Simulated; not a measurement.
# LiYTeSe: complex band structure, part 3 of 3

Aim: relax a made-up compound, LiYTeSe, and see how good a tunnel barrier it would be. It is built by putting Te for part of the Se in the LiYSe2 structure of space group R-3m, with the volume rescaled by atomic radii. The parent structure comes from the Materials Project.

PBE DFT, plane waves, PAW files (the session's first sound run).

So far, gap on the k-mesh (eV): step 3 (the bulk crystal and its band edges, PBE) 1.09; step 4 (complex bands, plane (001), k-mesh 8×8×8, PBE) 1.10; step 6 (PBE norm-conserving, cutoff 1170.09 eV) 1.09.

The structure was built from a prototype and need not be the compound's stable phase.

### Step 7. Complex bands at another level, cutoff 1170.09 eV

This step: PBE DFT, plane waves, norm-conserving files; complex bands by layer matching along the plane's normal.

The complex bands at that level, over its own gap, at (0, 0) and (-0.5, -0.5).

File input.yaml:

```yaml
crystal:
  lattice:
    - [4.203168487, 0.0, 0.0]
    - [2.101584244, 3.640050686, 0.0]
    - [2.101584244, -1.213350229, 6.790361396]
  atoms:
    - { symbol: Li, position: [0.992962398, 0.503518801, 0.510556403] }
    - { symbol: "Y", position: [0.0133305756, 0.9933347122, 0.9800041366] }
    - { symbol: Se, position: [0.499028005, 0.2504859975, 0.7514579925] }
    - { symbol: Te, position: [0.4946790214, 0.7526604893, 0.2579814679] }
kpoints:
  mp_grid: { grid: [8, 8, 8] }
scf:
  occupations: { method: fixed }
hamiltonian:
  xc: pbe
  pseudopotentials: { kind: nc }
output:
  eigenvalues: true
  transmission:
    leads: [[0, 0]]
    kpoints: [[0.0, 0.0], [-0.5, -0.5]]
    e_range: [-1.0, 2.09]
    de: 0.06
```

Started as:

```sh
$ dft run input.yaml --threads 2 --pin off --max-ram 4096MiB --backend cpu --events-out ev --progress --plain --runs-dir out
```

Numbers of over 12 decimals in the logs are rounded to 6 here.

What it wrote:

```text
[...]
Crystal: 4 atoms, lattice volume = 103.891 Å³
Basis set: ecut = 1170.089609 eV, 9385 PW (Γ)
Bands: 28, of which v1, the nominal top of the filled ones, is band 23 counted from 1 (22 counted from 0)
Symmetry: 6 space group operations
[...]
k-points: 65 of 512 (time reversal used)
[...]
SCF iter   1: F=—  HF=-7576.994879 eV  |F-HF|=—  |Δ(HF+E_count)|=         —  Δρ=4.97e-2  dr2=7.73e0  ethr=3.10e-3  ⟨swp⟩=7.0  Hψ=8157  notcnv=0  defer=170
[...]
SCF iter   9: F=-7575.309775 eV  HF=-7575.309775 eV  |F-HF|=5.51e-9  |Δ(HF+E_count)|=   7.69e-8  Δρ=2.90e-6  dr2=9.62e-9  ethr=2.17e-10  ⟨swp⟩=20.3  Hψ=13592  notcnv=0
SCF 1 converged in 9 iterations: F = -7575.309775 eV  dr2 = 9.62e-9
transmission: 15 of 30 steps passed
transmission: 30 of 30 steps passed
SCF converged after 9 iterations
Free energy (F): -7575.309775 eV
[...]
Internal energy: -7575.309775 eV  (E = F + TS)
E sigma→0 (E₀):  -7575.309775 eV
Fermi energy:    7.773526 eV
[...]
--- Band table (eV; the first three rows and the last of 65) ---
  k-point 0: bands = [... 19 lower, 5.7609, 7.5239, 7.7735, 7.7735, 10.0125, 10.0125, 10.2795, 10.6448, ... 1 higher]
  k-point 1: bands = [... 19 lower, 5.7685, 7.2604, 7.7548, 7.7548, 10.0197, 10.0197, 10.2948, 10.8059, ... 1 higher]
  k-point 2: bands = [... 19 lower, 5.7874, 6.6657, 7.7102, 7.7102, 10.0317, 10.0317, 10.2121, 11.2549, ... 1 higher]
  k-point 64: bands = [... 19 lower, 4.9062, 5.5064, 6.1611, 6.5470, 9.9183, 10.8707, 10.9950, 11.8907, ... 1 higher]
--- Transmission ---
  basis      : 379 plane waves across, 15 finite elements along
  points     : 2, as listed
[...]
crystal 0  : Se1Y1Te1Li1, at the sites [0, 0], period 6.7904 Å: whole cells are its period
[...]
channels       : 0.000000e0 a spin
[...]
slowest decay  : 0.1633 /Å at (0.0000, 0.0000)
```

It took 3.1 min on 2 threads of Arm Neoverse V2, shared host; peak memory 1.5 GiB.

This step gave:

- free energy: -7575.3098 eV
- Fermi energy: 7.774 eV
- gap on the k-mesh: 1.097 eV
- level to which the leads are filled: 0.5483 eV from the Fermi level

K parallel (0, 0); values up to 1.5 1/Å, a degenerate pair printed once or twice; energies at which all values exceed this have no row. Im kz of the slowest decaying states against energy, zero at the highest filled level on the SCF mesh:

| energy (eV) | decay 1 (Å⁻¹) | decay 2 (Å⁻¹) | decay 3 (Å⁻¹) | decay 4 (Å⁻¹) |
| --- | --- | --- | --- | --- |
| -1.00 | 0.473 | 0.844 | 0.896 | 1.30 |
| -0.88 | 0.462 | 0.831 | 0.880 | 1.29 |
| -0.76 | 0.446 | 0.818 | 0.863 | 1.28 |
| -0.64 | 0.423 | 0.804 | 0.846 | 1.27 |
| -0.52 | 0.393 | 0.791 | 0.829 | 1.26 |
| -0.40 | 0.350 | 0.777 | 0.812 | 1.25 |
| -0.28 | 0.284 | 0.762 | 0.795 | 1.24 |
| -0.16 | 0.0632 | 0.149 | 0.747 | 0.779 |
| -0.04 | 0.0945 | 0.732 | 0.762 | 1.22 |
| 0.02 | 0.106 | 0.113 | 0.724 | 0.754 |
| 0.08 | 0.116 | 0.212 | 0.716 | 0.746 |
| 0.20 | 0.132 | 0.303 | 0.700 | 0.730 |
| 0.32 | 0.145 | 0.353 | 0.683 | 0.714 |
| 0.44 | 0.155 | 0.386 | 0.666 | 0.698 |
| 0.62 | 0.167 | 0.419 | 0.638 | 0.673 |
| 0.74 | 0.173 | 0.432 | 0.619 | 0.657 |
| 0.86 | 0.177 | 0.441 | 0.599 | 0.640 |
| 0.98 | 0.180 | 0.446 | 0.577 | 0.623 |
| 1.10 | 0.182 | 0.448 | 0.555 | 0.605 |
| 1.22 | 0.183 | 0.447 | 0.531 | 0.587 |
| 1.34 | 0.183 | 0.443 | 0.506 | 0.567 |
| 1.46 | 0.181 | 0.435 | 0.478 | 0.547 |
| 1.58 | 0.179 | 0.425 | 0.448 | 0.524 |
| 1.70 | 0.175 | 0.410 | 0.415 | 0.500 |
| 1.82 | 0.169 | 0.377 | 0.391 | 0.472 |
| 1.94 | 0.161 | 0.334 | 0.363 | 0.439 |
| 2.06 | 0.152 | 0.280 | 0.321 | 0.396 |

K parallel (-0.5, -0.5); values up to 1.5 1/Å, a degenerate pair printed once or twice; energies at which all values exceed this have no row. Table of Im kz of the slowest decaying states by energy, zero at the highest filled level on the SCF mesh:

| energy (eV) | decay 1 (Å⁻¹) | decay 2 (Å⁻¹) | decay 3 (Å⁻¹) | decay 4 (Å⁻¹) |
| --- | --- | --- | --- | --- |
| -1.000 | 0.229 | 0.841 | 1.46 | - |
| -0.820 | 0.261 | 0.823 | 1.45 | - |
| -0.580 | 0.249 | 0.265 | 0.311 | 0.797 |
| -0.400 | 0.267 | 0.312 | 0.337 | 0.777 |
| -0.220 | 0.266 | 0.354 | 0.355 | 0.756 |
| 0.020 | 0.261 | 0.372 | 0.392 | 0.728 |
| 0.200 | 0.253 | 0.381 | 0.413 | 0.706 |
| 0.380 | 0.240 | 0.388 | 0.429 | 0.683 |
| 0.620 | 0.212 | 0.393 | 0.443 | 0.651 |
| 0.800 | 0.179 | 0.394 | 0.450 | 0.626 |
| 0.980 | 0.120 | 0.394 | 0.454 | 0.601 |
| 1.220 | 0.391 | 0.456 | 0.566 | 1.25 |
| 1.400 | 0.387 | 0.455 | 0.540 | 1.22 |
| 1.580 | 0.380 | 0.452 | 0.513 | 1.19 |
| 1.820 | 0.173 | 0.369 | 0.444 | 0.478 |
| 2.000 | 0.234 | 0.357 | 0.435 | 0.453 |

At the listed wavevectors the last open channel is at -0.04 eV and the next at +1.10 eV on the grid. At +0.56 eV, the grid energy nearest the filling level (the middle of the gap on the SCF mesh), the slowest state at the listed wavevectors decays with κ = 0.163 Å⁻¹, its amplitude falling by e over 6.1 Å; the first such run, plane (001), gave 0.163 Å⁻¹ over as many of its listed wavevectors.

### Step 8. Summary of results

| Quantity | Value |
| --- | --- |
| band gap | 1.09 eV |
| least decay constant at mid-gap, normal to (001) | 0.163 Å⁻¹ |
| least decay constant on a mesh, normal to (001) | 0.163 Å⁻¹ |
| least decay constant, norm-conserving files | 0.163 Å⁻¹ |

With PBE, the slowest decay at the wavevectors tried is κ = 0.163 Å⁻¹, normal to (001). Through such a film the transmission near mid-gap falls as exp(−2κd), a factor of ten every 7.1 Å. A free electron under a barrier of half the gap would need a mass of 0.19 mₑ to decay at this rate. With norm-conserving files the gap goes from 1.09 to 1.09 eV and the decay constant, over the first 2 listed wavevectors, from 0.163 to 0.163 Å⁻¹. The compound is made up by substitution; its stability against other phases and against distortions of the cell's symmetry was not tested. A semilocal functional narrows gaps, while spin-orbit coupling, left out here, narrows them in compounds of heavy elements, so the error in κ can go either way.

[Logs are printed without paths, hosts, clocks, repeated set-up lines and the standing remarks that a program may print on its own settings, such as how far it seeks lower states.]

[Hosts, paths, dates, database ids (printed as entryN), source tags and the programs' standing remarks are cut or masked in the printed files.]

[New means built here by substitution; the compound itself may be known and measured.]
